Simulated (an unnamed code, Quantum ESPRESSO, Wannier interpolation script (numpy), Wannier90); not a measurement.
# 1T WSTe monolayer in the unnamed code and in Quantum ESPRESSO with Wannier90, part 2 of 3

Aim: run one cell of 1T WSTe monolayer through two programs and see how far the Hall conductivities agree.

unnamed code, and Quantum ESPRESSO with Wannier90; PBE, plane waves, spinors with spin–orbit coupling; Wannier interpolation.

So far. Step 4 (SCF on spinors, the unnamed code): The run, held to time reversal, converged; its Fermi energy lies at 2.75 eV on this program's zero. Step 5 (Topological invariants): The Z₂ index is 0: no edge states are protected by time reversal.

## Step 7: Berry-phase sums

Level of this step: Wannier interpolation of PBE plane-wave DFT on spinors with spin-orbit coupling, norm-conserving fully relativistic potentials; rigid bands, intrinsic parts (Wannier interpolation script (numpy)).

The spin Berry curvature peaks sharply where spin–orbit coupling splits states near the Fermi energy, so the sum is repeated on finer meshes, and a temperature smooths the occupation step.

A script picks the subspace from the projections, lowers the spread by a short descent, and takes spin and orbital operators from the orthonormalised projections. Pairs of states closer than 0.02 eV are damped in the spin and orbital sums (the key broadening serves the optics alone). Meshes are rounded to multiples of the Wannier mesh, and the results are averaged over the point group, which imposes its zeros and equalities. The tops of the windows are set anew from the energies on the Wannier mesh. The cell holds 16.2 Å along the normal, vacuum included. Logs give S/cm of that cell; tables and results give the sheet's conductance, and components with a current or field along the normal have no meaning.

The input, berry.in:

```
seed = w
model = projections
fermi_energy = 2.77737
temperature = 300
threads = 4
meshes = 55 55 1  120 120 1  180 180 1
reduce_mesh = true
outer_window = -12.13 12.96
frozen_window = -12.13 5.87
subspace_iterations = 15
spread_steps = 150
start = atomic
broadening = 0.1
plane = -0.5 -0.5 -0.0  1 0 0  0 1 0
plane_points = 61
bands_file = bands.tsv
path = 0 0 0  0.5 0 -0  0.33333333 0.33333333 -0  0 0 0
check_window = 1.59
```

Started as:

```bash
> python berry.py berry.in
```

The program printed:

```text
Wannier interpolation of Berry-phase quantities

 bands 66, functions 28, k-points 25 (5 5 1), neighbours 8
 states in the outer window: 44 to 47; frozen: 23 to 24
 subspace: Omega_I = 41.5137 A^2 after 15 iterations; least singular value of the projections 2.89e-01; spread descent 150 steps; share on the trial orbitals 0.9721
 total spread 50.8555 A^2
   n      centre (A)                     spread (A^2)
   1   -0.0041   -0.0034    7.4742     3.4613
   2    0.0041   -0.0036    7.4743     3.4598
   3    0.0001   -0.2050    8.2742     1.9302
   4   -0.0001   -0.2051    8.2742     1.9297
   5    0.0024   -0.0311    8.1940     1.8457
   6   -0.0027   -0.0311    8.1940     1.8459
[...]
sums are averaged over 12 operations of the point group (6 with time reversal)

 bands on the path within 1.59 eV of the Fermi level: miss against the run's own, r.m.s. 30.7 meV, largest 113 meV (621 levels)
 model ready after 4 s

 anomalous Hall conductivity at the Fermi level (S/cm)
   mesh            T = 0: yz          zx          xy    |  T: yz          zx          xy       seconds   points summed
   55   55    1          0.0         0.0         0.0  |         0.0         0.0         0.0       1.3      3025
  120  120    1          0.0         0.0         0.0  |         0.0         0.0         0.0       0.7      1525
  180  180    1          0.0         0.0         0.0  |         0.0         0.0         0.0       1.3      3175
 mesh 55 55 1: spin Hall z:xy x:yz y:zx       5.7      -2.2      -0.7; orbital     462.2     156.2     522.4; Nernst   0.000   0.000   0.000
 mesh 120 120 1: spin Hall z:xy x:yz y:zx      10.6      -2.4      -1.3; orbital     429.2     157.0     540.8; Nernst   0.000   0.000   0.000
 mesh 180 180 1: spin Hall z:xy x:yz y:zx      10.5      -2.4      -1.3; orbital     429.2     157.0     540.8; Nernst   0.000   0.000   0.000
 largest part removed by the averaging on the shifted mesh 55 55 1 (noise of model and mesh): ahc 0, shc 1, ohc 17

 at the Fermi level, T = 300 K: states below 18.001, density of states 0.074 /eV a cell
[...]
plasma energies xx yy zz (eV):    0.179    0.179    0.000
[...]
spin Hall conductivity ((hbar/e) S/cm); rows current, columns field
   x        13.6        0.0        0.0
             0.0      -13.6       -2.4
             0.0        1.3        0.0
   y         0.0      -13.6        2.4
           -13.6        0.0        0.0
            -1.3        0.0        0.0
   z         0.0       10.5        0.0
           -10.5        0.0        0.0
             0.0        0.0        0.0
 orbital (atom-centred) Hall conductivity ((hbar/e) S/cm); rows current, columns field
   x       -15.0        0.0        0.0
             0.0       15.0      157.0
             0.0     -540.8        0.0
   y         0.0       15.0     -157.0
            15.0        0.0        0.0
           540.8        0.0        0.0
   z         0.0      429.2        0.0
          -429.2        0.0        0.0
             0.0        0.0        0.0
 Berry curvature dipole D_ab:   0.0000   0.0003   0.0000  -0.0003   0.0000   0.0000   0.0000   0.0000   0.0000

[...]
curvature map on 61 x 61 points: largest |Omega| x y z (A^2)        7.5        7.5      134.4

 done after 9 s
```

The job ended after 9.5 s (4 threads of Arm Neoverse V1, shared host; peak memory 0.14 GiB; 19 s of CPU time).

The model follows the run's bands within 1.59 eV of the Fermi energy to 31 meV r.m.s. and 113 meV at worst, inside the 50 and 400 meV that were set as limits.

On the meshes from coarse to fine the spin Hall component z:xy at 300 K reads 0.024, 0.044 and 0.044 (hbar/e) e²/h. The value is small.

T = 300 K, mesh [180, 180, 1]. Table of spin Hall conductivity, z:xy by shift of the Fermi energy, zero at the neutral filling:

```
shift of the Fermi energy (eV)  spin Hall conductivity, z:xy ((hbar/e) e²/h)
                         -1.50                                         -1.57
                         -1.40                                         -1.82
                         -1.30                                         -2.17
                         -1.20                                         -2.49
                         -1.10                                         -1.69
                         -1.00                                         -1.47
                         -0.90                                         -1.46
                         -0.80                                         -1.37
                         -0.65                                         -0.78
                         -0.55                                        -0.552
                         -0.45                                        -0.425
                         -0.35                                         -0.38
                         -0.25                                        -0.238
                         -0.15                                         0.186
                         -0.05                                         0.081
                          0.00                                         0.044
                          0.05                                         0.015
                          0.15                                        -0.189
                          0.25                                        -0.216
                          0.35                                         -0.17
                          0.45                                        -0.254
                          0.55                                         0.117
                          0.65                                         0.715
                          0.80                                          1.59
                          0.90                                          1.11
                          1.00                                          1.03
                          1.10                                          1.07
                          1.20                                          1.04
                          1.30                                         0.427
                          1.40                                         0.158
                          1.50                                         0.286
```

## Step 8: The state with spin–orbit coupling, Quantum ESPRESSO

The second program starts from the same cell.

The input, scf.in:

```
&control
  calculation = 'scf', prefix = 'w', outdir = './tmp', pseudo_dir = './pseudo'
/
&system
  ibrav = 0, nat = 3, ntyp = 3
  ecutwfc = 68
  occupations = 'smearing', smearing = 'fd', degauss = 0.003675
  nbnd = 49
  noncolin = .true., lspinorb = .true.
/
&electrons
  conv_thr = 1e-09, mixing_beta = 0.4, mixing_mode = 'plain', electron_maxstep = 100
/
CELL_PARAMETERS angstrom
 3.33524751 0.00000000 -0.00000000
 -1.66762375 2.88840907 -0.00000000
 -0.00000000 -0.00000000 16.24000000
ATOMIC_SPECIES
 W 1.0 W.upf
 S 1.0 S.upf
 Te 1.0 Te.upf
ATOMIC_POSITIONS crystal
 W -0.00000000 0.00000000 0.51114058
 S 0.33333333 0.66666667 0.60126527
 Te 0.66666667 0.33333333 0.38759416
K_POINTS automatic
 7 7 1 0 0 0
```

Started as:

```bash
> OMP_NUM_THREADS=1 mpirun -n 4 pw.x -nk 4 -in scf.in > scf.out
```

The program printed:

```text
[excerpt: banner, timings and solver notes left out]
Program PWSCF v.7.5 starts
     bravais-lattice index     =            0
     lattice parameter (alat)  =       6.3027  a.u.
     unit-cell volume          =    1055.7702 (a.u.)^3
     number of atoms/cell      =            3
     number of atomic types    =            3
     number of electrons       =        36.00
     number of Kohn-Sham states=           49
[...]
Called by electrons:
     Called by c_bands:
     Called by *egterg:
     Called by h_psi:
     General routines
     Parallel routines
=------------------------------------------------------------------------------=
   JOB DONE.
=------------------------------------------------------------------------------=
=------------------------------------------------------------------------------=
   JOB DONE.
=------------------------------------------------------------------------------=
[key lines of the parts left out:]
!    total energy              =    -383.72990660 Ry
the Fermi energy is     2.7527 ev
convergence has been achieved in  11 iterations
```

Numbers from this step:

| Quantity | Value |
| --- | --- |
| Fermi energy | 2.753 eV |

The run, held to time reversal, converged; its Fermi energy lies at 2.75 eV on this program's zero.

## Step 9: States on the Wannier mesh

This interface needs every point of a uniform mesh, without symmetry, and many empty states for the outer window.

The input, nscf.in:

```
&control
  calculation = 'nscf', prefix = 'w', outdir = './tmp', pseudo_dir = './pseudo', verbosity = 'low'
/
&system
  ibrav = 0, nat = 3, ntyp = 3
  ecutwfc = 68
  occupations = 'smearing', smearing = 'fd', degauss = 0.003675
  nbnd = 112
  noncolin = .true., lspinorb = .true.
  nosym = .true., noinv = .true.
/
&electrons
  conv_thr = 1e-09, mixing_beta = 0.4, mixing_mode = 'plain', electron_maxstep = 100, diago_full_acc = .true.
/
CELL_PARAMETERS angstrom
 3.33524751 0.00000000 -0.00000000
 -1.66762375 2.88840907 -0.00000000
 -0.00000000 -0.00000000 16.24000000
ATOMIC_SPECIES
 W 1.0 W.upf
 S 1.0 S.upf
 Te 1.0 Te.upf
ATOMIC_POSITIONS crystal
 W -0.00000000 0.00000000 0.51114058
 S 0.33333333 0.66666667 0.60126527
 Te 0.66666667 0.33333333 0.38759416
K_POINTS crystal
25
 0.0000000000 0.0000000000 0.0000000000 0.04000000
 0.0000000000 0.2000000000 0.0000000000 0.04000000
 0.0000000000 0.4000000000 0.0000000000 0.04000000
 ... (the rest of the uniform mesh)
```

Started as:

```bash
> OMP_NUM_THREADS=1 mpirun -n 4 pw.x -nk 4 -in nscf.in > nscf.out
```

The program printed:

```text
[excerpt: banner, timings and solver notes left out]
[banner, memory and clock lines left out]
     bravais-lattice index     =            0
     lattice parameter (alat)  =       6.3027  a.u.
     unit-cell volume          =    1055.7702 (a.u.)^3
     number of atoms/cell      =            3
     number of atomic types    =            3
     number of electrons       =        36.00
     number of Kohn-Sham states=          112
     kinetic-energy cutoff     =      68.0000  Ry
     charge density cutoff     =     272.0000  Ry
[...]
15.8598  15.8680  16.2185  16.2411  16.5438  16.5464  16.9718  16.9768
    17.1250  17.1845  17.3987  17.4088  17.7440  17.7642  18.3938  18.4061
    19.3299  19.3712  19.5358  19.6152  20.0363  20.0658  20.4326  20.4828
    20.7360  20.7524  21.0033  21.0263  21.5461  21.6013  22.0923  22.1365
    22.3838  22.4422  22.7477  22.7802  23.2991  23.3665  23.7978  23.8631
     the Fermi energy is     2.6313 ev
     (compare with:     2.7527 eV, computed in scf)
     XML data file, pseudopotentials, collected wavefunctions
```

## Step 10: Overlaps, projections and spin matrices

Overlaps between neighbouring points give spreads and the position operator; the spin matrices serve the spin current.

The input, pw2wan.in:

```
&inputpp
  outdir = './tmp', prefix = 'w', seedname = 'w'
  write_mmn = .true., write_amn = .true., write_spn = .true., spn_formatted = .true.
/
```

Started as:

```bash
> OMP_NUM_THREADS=1 mpirun -n 4 pw2wannier90.x -in pw2wan.in > pw2wannier90.out
```

The program printed:

```text
[excerpt: banner, timings and solver notes left out]
[banner, memory and clock lines left out]
     Reading nscf_save data
     ./tmp/w.save/
     IMPORTANT: XC functional enforced from input :
     Exchange-correlation= PBE
                           (   1   4   3   4   0   0   0)
     Any further DFT definition will be discarded
     Please, verify this is what you really want
     Reading collected, re-writing distributed wavefunctions
      Spin CASE ( non-collinear )
  Wannier mode is: standalone
  -----------------
  *** Reading nnkp
  -----------------
[...]
-0.000000    0.000000    2.488845  2  1  1    1.000000
[... cut ...]
  *** Compute  A projections
  Number of local k points =       25
  AMN calculated
  ---------------
  *** Compute  M
  ---------------
  Number of local k points =       25
  MMN calculated
  ------------------
  *** Compute  Spin
  ------------------
  Number of local k points =       25
  SPIN calculated
  *** Orbital terms are not computed
  *** SHC terms are not computed
  ----------------
  *** Write bands
  ----------------
  *** Plot info is not printed
  *** Parity info is not printed
  ------------
  *** Stop pp
  ------------
     Internal routines:
     Internal routines:
```

## Step 11: Wannier90

The subspace is chosen for smoothness across the zone with the frozen states kept; with no localisation steps the functions are the projections of the trial orbitals on that subspace.

The input, w.win:

```
num_wann = 28
num_bands = 94
exclude_bands = 1-18
dis_win_max = 23.26
dis_froz_max = 5.93
dis_num_iter = 100
dis_conv_tol = 1e-7
dis_mix_ratio = 0.8
num_iter = 0
conv_tol = 1e-6
conv_window = 4
num_print_cycles = 50
guiding_centres = true
spinors = true
spn_formatted = true
write_u_matrices = true
begin projections
f=-0.000000,0.000000,0.511141:s;d
f=0.333333,0.666667,0.601265:s;p
f=0.666667,0.333333,0.387594:s;p
end projections
begin unit_cell_cart
ang
 3.33524751 0.00000000 -0.00000000
 -1.66762375 2.88840907 -0.00000000
 -0.00000000 -0.00000000 16.24000000
end unit_cell_cart
begin atoms_frac
W -0.00000000 0.00000000 0.51114058
S 0.33333333 0.66666667 0.60126527
Te 0.66666667 0.33333333 0.38759416
end atoms_frac
mp_grid = 5 5 1
begin kpoints
 0.0000000000 0.0000000000 0.0000000000
 0.0000000000 0.2000000000 0.0000000000
 0.0000000000 0.4000000000 0.0000000000
 ... (the rest of the uniform mesh)
end kpoints
```

Started as:

```bash
> OMP_NUM_THREADS=1 mpirun -n 4 wannier90.x w > wannier90.out
```

The program printed:

```text
[excerpt: banners, tables of k-points and intermediate centres left out]
                                    SYSTEM
                                    ------
                              Lattice Vectors (Ang)
                    a_1     3.335248   0.000000  -0.000000
                    a_2    -1.667624   2.888409  -0.000000
                    a_3    -0.000000  -0.000000  16.240000
                   Unit Cell Volume:     156.44900  (Ang^3)
                        Reciprocal-Space Vectors (Ang^-1)
                    b_1     1.883874   1.087655   0.000000
[...]
 All done: wannier90 exiting
```

Wannier90's subspace iteration was stopped at its cap, which is common practice; the check of the interpolation is the first test of the model.

Numbers from this step:

- gauge-invariant spread: 38.31 Å²
- diagonal spread: 0.3867 Å²
- off-diagonal spread: 15.72 Å²
- total spread: 54.42 Å²

Interpolated by postw90 (geninterp) along a path through the zone, the model misses the run's bands near the Fermi energy by 47 meV r.m.s. (239 meV at most).

[end of part 2 of 3]

[Logs and program files are shortened in this print: banners, set-up blocks, solver, clock and traceback lines can be left out without a mark of their own.]

[Logs are printed without paths, hosts, clocks, repeated set-up lines and the standing remarks that a program may print on its own settings, such as how far it seeks lower states.]

[Hosts, paths, dates, database ids (printed as entryN), source tags and the programs' standing remarks are cut or masked in the printed files.]

[Where a cell is said to come from a database of computed structures, the database is the Materials Project.]

[Lattice constants of own cells that a recipe calls measured were typed without a cited source.]
